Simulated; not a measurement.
# Simulated STM of Pd(110)-(3x1)-S, longbridge site, part 4 of 4

Aim: Tersoff-Hamann images and vacuum spectra of Pd(110)-(3x1)-S, longbridge site.

Plane-wave DFT, PBE, built-in PAW (the session's first sound run).

So far, work function, upper face (eV): step 2 (relaxation, PBE) 5.05; step 3 (images and spectra, PBE) 5.07; step 4 (another functional: hamiltonian.xc = "rpbe") 4.94; step 5 (another functional: hamiltonian.xc = "r2scan") 5.19.

## Step 7: The same run with other settings: hamiltonian.dispersion = "d3bj"

This step: plane-wave DFT, PBE, built-in PAW; Tersoff-Hamann images, but for the change named below.

Another changed input: it repeats the earlier run that gave the images with hamiltonian.dispersion to d3bj; its output block differs too.

input.yaml reads:

```yaml
crystal:
  lattice:
    - [3.89, 0.0, 0.0]
    - [0.0, 8.2519361364, 0.0]
    - [0.0, 0.0, 24.0532955901]
  atoms:
    - { symbol: Pd, position: [0.0, 0.0, 0.3533819292] }
    - { symbol: Pd, position: [0.0, 0.33333333, 0.3533819292] }
    - { symbol: Pd, position: [0.0, 0.66666667, 0.3533819292] }
    - { symbol: Pd, position: [0.5, 0.16666667, 0.4105600687] }
    - { symbol: Pd, position: [0.5, 0.5, 0.4105600687] }
    - { symbol: Pd, position: [0.5, 0.83333333, 0.4105600687] }
    - { symbol: Pd, position: [0.0, 0.0, 0.4689440399] }
    - { symbol: Pd, position: [0.0, 0.3336126434, 0.4695991796] }
    - { symbol: Pd, position: [0.0, 0.6663873566, 0.4695991796] }
    - { symbol: Pd, position: [0.5, 0.1672026871, 0.5303016325] }
    - { symbol: Pd, position: [0.5, 0.5, 0.5295966141] }
    - { symbol: Pd, position: [0.5, 0.8327973129, 0.5303016325] }
    - { symbol: Pd, position: [0.0, 0.0, 0.5869084399] }
    - { symbol: Pd, position: [0.0, 0.3369046438, 0.5853316187] }
    - { symbol: Pd, position: [0.0, 0.6630953562, 0.5853316187] }
    - { symbol: S, position: [0.5, 0.0, 0.6313735583] }
kpoints:
  mp_grid: { grid: [16, 8, 1] }
hamiltonian:
  xc: pbe
  dispersion: d3bj
scf:
  occupations: { method: fermi_dirac, width: 0.05 }
  convergence: { dr2_threshold: 1.0e-09 }
  n_extra_bands: 31
efield:
  axis: 3
  dipole_correction: true
  ramp_position: 0.97
  ramp_width: 0.06
output:
  band_densities: [{ e_range: [-0.4, 0] }, { e_range: [0, 0.4] }]
  write_potential: true
  write_density: true
  volumetric_format: npy
```

Command:

```bash
dft run input.yaml --threads 4 --pin off --max-ram 12288MiB --backend cpu --events-out ev --progress --plain --runs-dir out
```

Numbers of over 12 decimals in the logs are rounded to 6 here.

Output:

```text
[...]
Crystal: 16 atoms, lattice volume = 772.112 Å³
Basis set: ecut = 420 eV, 15143 PW (Γ)
Bands: 169, of which v1, the nominal top of the filled ones, is band 138 counted from 1 (137 counted from 0)
Symmetry: 4 space group operations
[...]
k-points: 45 of 128
[...]
SCF iter   1: F=—  HF=-105496.801020 eV  |F-HF|=—  |Δ(HF+E_count)|=         —  Δρ=7.31e-3  dr2=1.56e0  ethr=1.77e-3  p=-0.038 e·Å  D=-8.85e-3 V/Å  ΔV_dip=0.21 eV  dr2_dipole=1.12e-2  V_vac-E_F(+/−)=4.80/4.59 eV  ⟨swp⟩=7.8  Hψ=32751  notcnv=0  defer=407
[...]
SCF iter  16: F=-105496.744362 eV  HF=-105496.744362 eV  |F-HF|=1.89e-10  |Δ(HF+E_count)|=   2.58e-9  Δρ=9.71e-8  dr2=2.83e-10  ethr=1.00e-12  p=-0.055 e·Å  D=-1.28e-2 V/Å  ΔV_dip=0.31 eV  dr2_dipole=2.58e-11  V_vac-E_F(+/−)=5.07/4.76 eV  ⟨swp⟩=19.3  Hψ=30268  notcnv=0
SCF 1 converged in 16 iterations: F = -105496.744362 eV  dr2 = 2.83e-10
[...]
SCF converged after 16 iterations
Free energy (F): -105496.744362 eV
[...]
Internal energy: -105496.458689 eV  (E = F + TS)
E sigma→0 (E₀):  -105496.601525 eV
Entropy (-TS):   -0.285672 eV (-17.855 meV/atom)
Fermi energy:    2.446861 eV
Dipole field:    D = -0.012829 V/Å  (p = -0.054742 e·Å, saw-weighted, corrected)
Work function:   Φ+ = 5.0732 eV   Φ− = 4.7646 eV
[...]
--- Band table (eV; the first three rows and the last of 45) ---
  k-point 0: bands = [... 134 lower, 2.2659, 2.3155, 2.3167, 2.5170, 2.5202, 2.5986, 2.6003, 2.6564, ... 27 higher]
  k-point 1: bands = [... 134 lower, 2.3164, 2.3292, 2.4431, 2.5503, 2.5728, 2.6126, 2.6377, 2.8270, ... 27 higher]
  k-point 2: bands = [... 134 lower, 2.3351, 2.3944, 2.4499, 2.4837, 2.5140, 2.6312, 2.6653, 2.9037, ... 27 higher]
  k-point 44: bands = [... 134 lower, 2.4259, 2.4541, 2.4819, 2.5244, 2.5620, 2.6478, 2.9709, 3.0422, ... 27 higher]
--- Band densities, each state counted as filled ---
  window                                       electrons  max residual (eV)  cut levels
  e_range: [-0.4, 0]                           15.890625             2.4e-6           0
  e_range: [0, 0.4]                             7.375000             3.7e-5           0
```

Run time: 5.8 min. Hardware: 4 threads of Arm Neoverse V2, shared host; peak memory 6.7 GiB; 23 min of CPU time.

Numbers from this step:

* energy at zero smearing: -105496.6015 eV
* work function, upper face: 5.073 eV
* work function, lower face: 4.765 eV
* dipole along the normal: -0.05474 e·Å
* decay constant at -0.4 V: 1.344 Å⁻¹
* decay constant at +0.4 V: 1.293 Å⁻¹
* step between the vacuum levels: 0.3086 eV

Tip height over the top atom over a1 and a2. Constant current at the density 1.244e-05 e/Å^3, sample bias -0.4 V.

Ten even steps from '_' (2.31 Å) to '@' (3.32 Å), each cell a mean:
```
++++++****####%%%%@@@@@@@@@@@@@@@@@@@@%%%%####****++++
++++++****##%%%%%%@@@@@@@@@@@@@@@@@@@@%%%%%%##****++++
++++******##%%%%%%@@@@@@@@@@@@@@@@@@@@%%%%%%##******++
++++++****####%%%%%%@@@@@@@@@@@@@@@@%%%%%%####****++++
++++++******######%%%%%%%%%%%%%%%%%%%%######******++++
++++++++++**********################**********++++++++
==++++++++++++++++++++++++++++++++++++++++++++++++++++
======================================================
----------------::::::::::::::::::::::::--------------
----------::::::........________........::::::--------
------::::::::......________________......::::::::----
--------::::::::......____________......::::::::------
--------------::::::::............::::::::------------
==============----------------------------============
==========++++++++++++++++++++++++++++++++++++========
++++++++++++++****************************++++++++++++
++++++++******########%%%%%%%%%%%%########******++++++
++++++****######%%%%%%@@@@@@@@@@@@%%%%%%######****++++
++++******####%%%%@@@@@@@@@@@@@@@@@@@@%%%%####******++
++++++****##%%%%%%@@@@@@@@@@@@@@@@@@@@%%%%%%##****++++
++++++****####%%%%@@@@@@@@@@@@@@@@@@@@%%%%####****++++
++++++****####%%%%@@@@@@@@@@@@@@@@@@@@%%%%####****++++
```
Columns: a1 from 0 to 0.963; rows upwards: a2 from 0 to 0.967.

Tip height over the top atom over a1 and a2. Constant current at the density 1.304e-05 e/Å^3, sample bias +0.4 V.

Ten even steps from '0' (2.50 Å) to '9' (3.46 Å), each cell a mean:
```
556667788999999999988776665
555566778889999998887766555
444556667778888887776665544
333344555666666666655544333
222233334444455444443333222
222222222222222222222222222
221111111111000011111111112
222111110000000000001111122
222111110000000000001111122
222111110000000000001111122
222111111000000000011111122
222111111000000000011111122
222111110000000000001111122
222111110000000000001111122
221111111100000000111111112
222222222222222222222222222
222222333344444444333322222
333334455566666666555443333
344455666777777777766655444
455566778888999988887766555
555667788999999999988776655
556677888999999999988877665
```
Columns: a1 from 0 to 0.963; rows upwards: a2 from 0 to 0.967.

```tsv
quantity	this run	earlier run	difference
work function, upper face (eV)	5.073	5.073	1.7e-12
work function, lower face (eV)	4.765	4.765	-1.3e-12
dipole along the normal (e·Å)	-0.05474	-0.05474	-5.4e-13
decay constant at -0.4 V (Å⁻¹)	1.344	1.344	-1.2e-9
corrugation at -0.4 V, setpoint from 3 Å (Å)	1.020	1.020	-1.2e-10
decay constant at +0.4 V (Å⁻¹)	1.293	1.293	-4.0e-9
corrugation at +0.4 V, setpoint from 3 Å (Å)	0.9666	0.9666	4.3e-10
```

Nothing in the table moves by 0.01 in its unit (for the dipole 0.5 % and 5e-5 e·Å).

## Step 8: Summary of results

* work function: 5.07 eV
* filled states, sample bias -0.05 V, setpoint the mean density at 3 Å: corrugation 1.2 Å, highest over S
* filled states, sample bias -0.05 V, setpoint the mean density at 4.5 Å: corrugation 0.79 Å, highest over S
* filled states, sample bias -0.4 V, setpoint the mean density at 3 Å: corrugation 1.0 Å, highest over S
* filled states, sample bias -0.4 V, setpoint the mean density at 4.5 Å: corrugation 0.61 Å, highest over S
* filled states, sample bias -1.2 V, setpoint the mean density at 3 Å: corrugation 0.81 Å, highest over S
* filled states, sample bias -1.2 V, setpoint the mean density at 4.5 Å: corrugation 0.52 Å, highest over S
* empty states, sample bias +0.05 V, setpoint the mean density at 3 Å: corrugation 1.5 Å, highest over S
* empty states, sample bias +0.05 V, setpoint the mean density at 4.5 Å: corrugation 1.00 Å, highest over S
* empty states, sample bias +0.4 V, setpoint the mean density at 3 Å: corrugation 0.97 Å, highest over S
* empty states, sample bias +0.4 V, setpoint the mean density at 4.5 Å: corrugation 0.63 Å, highest over S
* empty states, sample bias +1.2 V, setpoint the mean density at 3 Å: corrugation 0.76 Å, highest over S
* empty states, sample bias +1.2 V, setpoint the mean density at 4.5 Å: corrugation 0.43 Å, highest over S

In words: The bright spots lie over S in the filled states and over S in the empty states, with corrugations from 0.43 to 1.5 Å. Between 3 and 5 Å the density falls as exp(−2κz) with κ from 1.14 to 1.35 Å⁻¹, so the current drops by a factor of 9.8 to 15 per ångström. Windows of 0.1 eV or less hold few states of the mesh, so their images are sensitive to sampling. The Tersoff-Hamann model takes an s-wave tip and leaves out forces between tip and sample. The in-plane cell was held at the value typed in, not relaxed. Spin-orbit coupling is left out, which matters for the bands of elements this heavy.

[Logs are printed without paths, hosts, clocks, repeated set-up lines and the standing remarks that a program may print on its own settings, such as how far it seeks lower states.]

[Hosts, paths, dates, database ids (printed as entryN), source tags and the programs' standing remarks are cut or masked in the printed files.]
